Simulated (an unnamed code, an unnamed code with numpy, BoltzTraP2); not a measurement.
## Strain and the band edges of Ba2TeSe (invented, CuAu-ordered zincblende type)

Wanted: volume and shear deformation potentials of Ba2TeSe (invented, CuAu-ordered zincblende type), with elastic constants from the same runs. The cell was relaxed beforehand at this level; its volume lies 9.7 % under that of the starting entry.

Calculated with the unnamed code; DFT PBE, scalar-relativistic, plane waves, PAW.

This is a report of a sequence of runs, with most program output left out.

### Step 1. Starting point

It takes space group P-4m2 (No. 115, tetragonal). Conventional cell: a = 5.343 Å, b = 5.343 Å, c = 7.588 Å, α = 90.00°, β = 90.00°, γ = 90.00°. Se has 4 Ba at 3.19 Å nearest. Nearest to Te lie 4 Ba at 3.37 Å. Ba has 2 Se at 3.19 Å and 2 Te at 3.37 Å nearest. Farther neighbours and most contacts between anions are not listed.

### Step 2. Tight relaxation

The runs that follow take small differences, which need a base closer to rest than an ordinary relaxation gives.

input.yaml reads:

```yaml
crystal:
  lattice:
    - [5.3425293588, 0.0, 0.0]
    - [0.0, 5.3425293588, 0.0]
    - [0.0, 0.0, 7.5877227039]
  atoms:
    - { symbol: Se, position: [0.0, 0.0, 0.0] }
    - { symbol: Te, position: [0.5, 0.5, 0.5] }
    - { symbol: Ba, position: [0.0, 0.5, 0.2295779176] }
    - { symbol: Ba, position: [0.5, 0.0, 0.7704220824] }
kpoints:
  mp_grid: { grid: [6, 6, 4] }
hamiltonian:
  xc: pbe
scf:
  occupations: { method: fixed }
output:
  forces: true
  stress: true
  eigenvalues: true
  write_density: true
  write_potential: true
  elf: true
  volumetric_format: npy
relax:
  adjacent_minimum: "off"
  f_tol: 0.001
  max_steps: 60
  cell: { stress_tol: 0.01 }
```

Run with:

```sh
$ dft run input.yaml --threads 2 --pin off --max-ram 5120MiB --backend cpu --events-out ev --progress --plain --runs-dir out
```

Wall time 40 s (2 threads of Intel Xeon Platinum 8488C (Sapphire Rapids), shared host); peak memory 0.61 GiB.

Step by step:

```
step  energy less that of the first step (eV)  largest force component (eV/Å)  pressure (GPa)  volume (Å³)
   1                                   0.0000                          0.0029            0.00       216.57
   2                                   0.0000                          0.0019            0.00       216.58
   3                                   0.0000                          0.0020            0.00       216.59
   4                                   0.0000                          0.0003            0.00       216.60
  5*                                   0.0000                          0.0003            0.00       216.60
```

Relaxation steps marked * repeat the geometry before them on a plane-wave basis chosen anew for their cell, so energy and pressure can jump there.

Forces are held to the 8 operations that the run works with; a distortion that breaks them can't arise in this run.

```
conventional cell, symmetrised  before  after  change
                         a (Å)   5.343  5.352  +0.2 %
                         b (Å)   5.343  5.352  +0.2 %
                         c (Å)   7.588  7.561  -0.4 %
              volume (Å³/atom)   54.14  54.15  +0.0 %
```

This step gave:

```yaml
free_energy: -24354.8590 eV
pressure: -0.001641 GPa
energy_per_atom: -6088.7148 eV
volume_per_atom: 54.15 Å³
vbm_k: 0, 0, 0
cbm_k: 0, 0, 0
gap_on_the_ground_state_mesh: 2.369 eV
direct_gap_on_the_ground_state_mesh: 2.369 eV
```

### Step 3. Curvature at the band edges

The curvature is taken from levels at small steps around each extremum, in 13 directions and at two step lengths.

input.yaml reads:

```yaml
crystal:
  lattice:
    - [5.3522940511, 0.0, 0.0]
    - [0.0, 5.3522940511, 0.0]
    - [0.0, 0.0, 7.5608990633]
  atoms:
    - { symbol: Se, position: [0.0, 0.0, 0.0] }
    - { symbol: Te, position: [0.5, 0.5, 0.5] }
    - { symbol: Ba, position: [0.0, 0.5, 0.2295027462] }
    - { symbol: Ba, position: [0.5, 0.0, 0.7704972538] }
kpoints:
  mp_grid: { grid: [6, 6, 4] }
hamiltonian:
  xc: pbe
scf:
  occupations: { method: gaussian, width: 0.01 }
  n_extra_bands: 10
output:
  eigenvalues: true
  eigenstates:
    kpoints:
      - [0.0, 0.0, 0.0]
      - [0.006814752, 0.0, 0.0]
      - [0.0, 0.006814752, 0.0]
      - [0.0, 0.0, 0.009626836]
      - [0.004818758, 0.004818758, 0.0]
      - [0.004818758, -0.004818758, 0.0]
      - [0.004818758, 0.0, 0.006807201]
      - [0.004818758, 0.0, -0.006807201]
      [... 204 more points cut here ...]
checkpoint:
  read: start.run
  write: ck
  compress: false
  write_wavefunctions: false
  write_every: 100000
```

Run time: 59 s. Hardware: 2 threads; peak memory 1.1 GiB; 1.9 min of CPU time.

This step gave:

| Quantity | Value |
| --- | --- |
| free energy | -24354.8591 eV |
| gap | 2.369 eV |
| least direct gap at the extrema | 2.369 eV |

Principal masses from central differences at 0.008 and 0.03 1/Å; none where several bands meet, where no mass tensor could be fitted or where the gap at the point is too small for a parabola. Band extrema:

```csv
band,point,k1,k2,k3,valleys in the zone,degeneracy,E - E_VBM (eV),direct gap there (eV),m1 (m_e),m2 (m_e),m3 (m_e),DOS mass of one valley (m_e),conductivity mass (m_e),non-parabolicity (1/eV)
conduction,Γ,0,0,0,1,1,2.369,2.369,0.354,0.411,0.411,0.391,0.39,-
conduction,A,-0.5,-0.5,-0.5,1,1,2.88,2.928,1.1,1.1,12.7,2.49,1.58,-
valence,Γ,0,0,0,1,2,0,2.369,-,-,-,-,-,-
valence,A,-0.5,-0.5,-0.5,1,1,-0.0481,2.928,1.48,1.48,18.3,3.43,2.14,-
```

The refined gap is 2.369 eV, within a few meV of the value on the ground-state mesh. Spin–orbit coupling is left out, and with these heavy atoms it can move the edges and change the masses.

### Step 4. Strained cell: uniform, +0.5 %

Uniform scaling of the cell gives the volume potentials and the stiffness against it.

The cell differs from the one that the last finished run ended in (a 5.352 → 5.379 Å, b 5.352 → 5.379 Å, c 7.561 → 7.599 Å).

input.yaml reads:

```yaml
crystal:
  lattice:
    - [5.3790555213, 0.0, 0.0]
    - [0.0, 5.3790555213, 0.0]
    - [0.0, 0.0, 7.5987035586]
  atoms:
    - { symbol: Se, position: [0.0, 0.0, 0.0] }
    - { symbol: Te, position: [0.5, 0.5, 0.5] }
    - { symbol: Ba, position: [0.0, 0.5, 0.2295027462] }
    - { symbol: Ba, position: [0.5, 0.0, 0.7704972538] }
kpoints:
  mp_grid: { grid: [4, 4, 4] }
hamiltonian:
  xc: pbe
scf:
  occupations: { method: gaussian, width: 0.01 }
  n_extra_bands: 8
output:
  forces: true
  stress: true
  eigenvalues: true
  eigenstates: { kpoints: [[0.0, 0.0, 0.0], [0.5, 0.5, 0.5], [0.0, 0.0, 0.0]] }
  write_potential: true
  volumetric_format: npy
relax:
  adjacent_minimum: "off"
  f_tol: 0.002
  max_steps: 30
```

Elapsed: 20 s, on 2 threads; peak memory 0.57 GiB.

No atom moved by 0.005 Å in the relaxation.

A gap read on the k-mesh alone can miss the band edges.

From the run's Fermi level; bands 1 to 26 are filled. Levels at the listed points:

```csv
k1,k2,k3,band 24 (eV),band 25 (eV),band 26 (eV),band 27 (eV),band 28 (eV),band 29 (eV)
0,0,0,-1.722,-1.176,-1.176,1.176,1.877,2.835
0.5,0.5,0.5,-1.62,-1.281,-1.226,1.704,1.941,2.625
0,0,0,-1.722,-1.176,-1.176,1.176,1.877,2.835
```

The pressure is -0.30 GPa.

### Step 5. Strained cell: uniform, -0.5 %

The same strain reversed: the difference of the two runs gives the linear term.

The cell differs from the one that the last finished run ended in (a 5.379 → 5.326 Å, b 5.379 → 5.326 Å, c 7.599 → 7.523 Å).

Edit input.yaml of step 4 so:

```diff
@@ -2,5 +2,5 @@
   lattice:
-    - [5.3790555213, 0.0, 0.0]
-    - [0.0, 5.3790555213, 0.0]
-    - [0.0, 0.0, 7.5987035586]
+    - [5.3255325808, 0.0, 0.0]
+    - [0.0, 5.3255325808, 0.0]
+    - [0.0, 0.0, 7.523094568]
   atoms:
```

Wall time 16 s (2 threads); peak memory 0.55 GiB.

No atom moved by 0.005 Å in the relaxation.

From the run's Fermi level; bands 1 to 26 are filled. Levels at the listed points:

| k1 | k2 | k3 | band 24 (eV) | band 25 (eV) | band 26 (eV) | band 27 (eV) | band 28 (eV) | band 29 (eV) |
| --- | --- | --- | --- | --- | --- | --- | --- | --- |
| 0 | 0 | 0 | -1.778 | -1.193 | -1.193 | 1.193 | 1.864 | 2.857 |
| 0.5 | 0.5 | 0.5 | -1.661 | -1.3 | -1.239 | 1.686 | 1.918 | 2.631 |
| 0 | 0 | 0 | -1.778 | -1.193 | -1.193 | 1.193 | 1.864 | 2.857 |

The pressure is 0.32 GPa.

### Step 6. Strained cell: along x, +0.5 %

A stretch along x gives the potentials and stresses for that axis.

The cell differs from the one that the last finished run ended in (a 5.326 → 5.379 Å, b 5.326 → 5.352 Å, c 7.523 → 7.561 Å).

Edit input.yaml of step 5 so:

```diff
@@ -2,5 +2,5 @@
   lattice:
-    - [5.3255325808, 0.0, 0.0]
-    - [0.0, 5.3255325808, 0.0]
-    - [0.0, 0.0, 7.523094568]
+    - [5.3790555213, 0.0, 0.0]
+    - [0.0, 5.3522940511, 0.0]
+    - [0.0, 0.0, 7.5608990633]
   atoms:
```

It took 22 s on 2 threads; peak memory 0.6 GiB; 43 s of CPU time.

Hardly anything moved in the relaxation; the energy changed by under 0.2 meV an atom.

From the run's Fermi level; bands 1 to 26 are filled. Levels at the listed points:

```
 k1   k2   k3  band 24 (eV)  band 25 (eV)  band 26 (eV)  band 27 (eV)  band 28 (eV)  band 29 (eV)
  0    0    0        -1.741        -1.191        -1.181         1.181         1.873         2.842
0.5  0.5  0.5        -1.634        -1.287        -1.231         1.696         1.932         2.618
  0    0    0        -1.741        -1.191        -1.181         1.181         1.873         2.842
```

### Step 7. Strained cell: along x, -0.5 %

The opposite sign, so that central differences cancel the even orders.

The cell differs from the one that the last finished run ended in (a 5.379 → 5.326 Å).

Edit input.yaml of step 6 so:

```diff
@@ -2,3 +2,3 @@
   lattice:
-    - [5.3790555213, 0.0, 0.0]
+    - [5.3255325808, 0.0, 0.0]
     - [0.0, 5.3522940511, 0.0]
```

The job ended after 22 s (2 threads; peak memory 0.6 GiB).

No atom moved by 0.005 Å in the relaxation.

From the run's Fermi level; bands 1 to 26 are filled. Levels at the listed points:

```csv
k1,k2,k3,band 24 (eV),band 25 (eV),band 26 (eV),band 27 (eV),band 28 (eV),band 29 (eV)
0,0,0,-1.763,-1.193,-1.183,1.183,1.863,2.845
0.5,0.5,0.5,-1.647,-1.3,-1.24,1.69,1.923,2.622
0,0,0,-1.763,-1.193,-1.183,1.183,1.863,2.845
```

### Step 8. Strained cell: along z, +0.5 %

A stretch along z gives the potentials and stresses for that axis.

The cell differs from the one that the last finished run ended in (a 5.326 → 5.352 Å, c 7.561 → 7.599 Å).

Edit input.yaml of step 7 so:

```diff
@@ -2,5 +2,5 @@
   lattice:
-    - [5.3255325808, 0.0, 0.0]
+    - [5.3522940511, 0.0, 0.0]
     - [0.0, 5.3522940511, 0.0]
-    - [0.0, 0.0, 7.5608990633]
+    - [0.0, 0.0, 7.5987035586]
   atoms:
```

It took 17 s on 2 threads; peak memory 0.57 GiB.

From the run's Fermi level; bands 1 to 26 are filled. Levels at the listed points:

| k1 | k2 | k3 | band 24 (eV) | band 25 (eV) | band 26 (eV) | band 27 (eV) | band 28 (eV) | band 29 (eV) |
| --- | --- | --- | --- | --- | --- | --- | --- | --- |
| 0 | 0 | 0 | -1.744 | -1.179 | -1.179 | 1.179 | 1.867 | 2.837 |
| 0.5 | 0.5 | 0.5 | -1.634 | -1.294 | -1.235 | 1.699 | 1.933 | 2.63 |
| 0 | 0 | 0 | -1.744 | -1.179 | -1.179 | 1.179 | 1.867 | 2.837 |

### Step 9. Strained cell: along z, -0.5 %

The cell differs from the one that the last finished run ended in (c 7.599 → 7.523 Å).

Edit input.yaml of step 8 so:

```diff
@@ -4,3 +4,3 @@
     - [0.0, 5.3522940511, 0.0]
-    - [0.0, 0.0, 7.5987035586]
+    - [0.0, 0.0, 7.523094568]
   atoms:
```

Wall time 19 s (2 threads); peak memory 0.55 GiB; 37 s of CPU time.

From the run's Fermi level; bands 1 to 26 are filled. Levels at the listed points:

| k1 | k2 | k3 | band 24 (eV) | band 25 (eV) | band 26 (eV) | band 27 (eV) | band 28 (eV) | band 29 (eV) |
| --- | --- | --- | --- | --- | --- | --- | --- | --- |
| 0 | 0 | 0 | -1.755 | -1.19 | -1.19 | 1.19 | 1.875 | 2.855 |
| 0.5 | 0.5 | 0.5 | -1.647 | -1.287 | -1.23 | 1.692 | 1.928 | 2.626 |
| 0 | 0 | 0 | -1.755 | -1.19 | -1.19 | 1.19 | 1.875 | 2.855 |

### Step 10. Deformation potentials

Levels of different cells share no zero. Differences between bands need none; single edges are taken against the potential at the nuclei and a deep semicore band.

This step: DFT PBE, scalar-relativistic, plane waves, PAW (unnamed code with numpy post-processing).

This step gave:

- modulus for uniform scaling (Voigt): 20.9 GPa
- conduction volume potential: -1.41 eV, from the deepest semicore band
- valence volume potential: -0.323 eV, from the deepest semicore band
- longitudinal constants: 26.4, 26.4, 22 GPa, along x, y and z of the run's Cartesian frame, ions relaxed
- effective acoustic potentials: 1.39, 1.19 eV, electrons and holes, as the scattering model takes them: the volume part, with a shear part where a uniaxial potential or b and d were obtained; below cubic symmetry the r.m.s. over the strain directions that were run, each counted once
- bulk modulus: 20.9 GPa
- volume deformation potential of the gap: -1.087 eV, dE_gap/dlnV
- pressure coefficient of the gap: 58.1 meV/GPa

Central differences at +-0.005; hydro per unit volume strain; mean over a degenerate set; potential at the nuclei: smooth potential under a Gaussian of 0.2 Å, mean over atoms; neither reference gives absolute potentials. Deformation, by row:

| strain | band | point | kx (Å⁻¹) | ky (Å⁻¹) | kz (Å⁻¹) | dE/d(strain), from the electrostatic potential at the nuclei (eV) | the same from the deepest semicore band (eV) | lowest branch less the mean (eV) | highest branch less the mean (eV) |
| --- | --- | --- | --- | --- | --- | --- | --- | --- | --- |
| hydro | conduction | Γ | 0 | 0 | 0 | 0.44 | -1.41 | - | - |
| hydro | conduction | A | -0.587 | -0.587 | -0.416 | 1.573 | -0.276 | - | - |
| hydro | valence | Γ | 0 | 0 | 0 | 1.527 | -0.323 | 0 | 0 |
| xx | conduction | Γ | 0 | 0 | 0 | 0.623 | -1.39 | - | - |
| xx | conduction | A | -0.587 | -0.587 | -0.416 | 1.382 | -0.631 | - | - |
| xx | valence | Γ | 0 | 0 | 0 | 1.029 | -0.984 | -1.032 | 1.032 |
| zz | conduction | Γ | 0 | 0 | 0 | 0.158 | -1.392 | - | - |
| zz | conduction | A | -0.587 | -0.587 | -0.416 | 2.027 | 0.476 | - | - |
| zz | valence | Γ | 0 | 0 | 0 | 2.456 | 0.906 | 0 | 0 |

One per cent more volume, by uniform scaling, moves the gap of 2.37 eV by -11 meV.

### Step 11. What came out

```yaml
modulus_for_uniform_scaling_voigt: 20.9 GPa
conduction_volume_potential: -1.41 eV, from the deepest semicore band
valence_volume_potential: -0.323 eV, from the deepest semicore band
longitudinal_constants: 26.4, 26.4, 22 GPa, along x, y and z of the run's Cartesian frame, ions relaxed
effective_acoustic_potentials: 1.39, 1.19 eV, electrons and holes, as the scattering model takes them: the volume part, with a shear part where a uniaxial potential or b and d were obtained; below cubic symmetry the r.m.s. over the strain directions that were run, each counted once
bulk_modulus: 20.9 GPa
volume_deformation_potential_of_the_gap: -1.087 eV, dE_gap/dlnV
pressure_coefficient_of_the_gap: 58.1 meV/GPa
```

In words: The gap changes by -1.09 eV per unit of uniform volume strain, and by 58 meV per GPa of hydrostatic pressure. Uniform shrinking of the cell opens the gap. Pressure strains the axes unevenly, so the pressure coefficient follows from the strain along each axis and is not the volume potential over the bulk modulus. Differences between bands need no reference. Shifts of a single edge depend on the reference, and neither one used here is absolute. Spin–orbit coupling is left out, which can shift and split bands of the heavier elements. The structure was built on a prototype and is not known to exist; its stability against other structures was not tested. Below cubic symmetry pressure strains the axes unequally, so the pressure coefficient is built from the potentials along the axes and differs from −a/B.

[Launcher and loader lines and one remark on files are left out of these logs.]

[Logs are printed without paths, hosts, clocks, repeated set-up lines and the standing remarks that a program may print on its own settings, such as how far it seeks lower states.]

[Hosts, paths, dates, database ids (printed as entryN), source tags and the programs' standing remarks are cut or masked in the printed files.]
